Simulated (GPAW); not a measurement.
Computed results, one entry a study.

### 1T-IrSe2 monolayer in an electric field

The cell holds 3 atoms: 2 Se and 1 Ir. Cell: a = 3.712 Å, b = 3.712 Å, c = 18.599 Å, α = 90.0°, β = 90.0°, γ = 120.0°. Vacuum lies along c.

```xyz
3
Lattice="3.7118 0.0000 0.0000 -1.8559 3.2145 0.0000 0.0000 0.0000 18.5993" Properties=species:S:1:pos:R:3
Se    1.8559    1.0715    8.0000
Ir    0.0000    0.0000    9.2996
Se    0.0000    2.1430   10.5993
```

```
method                                         : GPAW, PAW setups; slab in vacuum (and 2 further levels or steps)
program                                        : GPAW 26.7.0
settings of one run                            : mode pw, cutoff 400 eV, PBE, k mesh (9, 9), fermi-dirac smearing, smearing width 0.05 eV, nbands 160, dipole on, probe 5.8 Å, vac 8 Å
cost                                           : 10 runs, 25 min in all on 1 thread of Intel Xeon Platinum 8259CL at 2.50GHz (Skylake/Cascade Lake), shared host (the runs of this entry)
notes                                          : The cell holds an odd number of electrons, so without spin polarisation it must come out metallic and without a moment, whatever its true state. The layer’s cell and atoms come from the relaxation; spin-orbit coupling and temperature are left out.
work function, both faces                      : 5.38 eV
dipole along the normal                        : -1.4e-4 e Å, near the numerical noise
induced dipole per field                       : 0.328 e Å per V/Å
out-of-plane polarisability per area, α/(ε0 A) : 4.98 Å
```

The field induces 0.328 e Å per V/Å, a polarisable thickness α/(ε0 A) of 4.98 Å beside 2.60 Å between the outermost nuclei. A perfect conductor would give the distance between its two image planes; a dielectric of thickness t gives t(1 - 1/ε). The induced dipole is linear in the field over this range.

[Logs are printed without paths, hosts, clocks, repeated set-up lines and the standing remarks that a program may print on its own settings, such as how far it seeks lower states.]

[Hosts, paths, dates, database ids (printed as entryN), source tags and the programs' standing remarks are cut or masked in the printed files.]
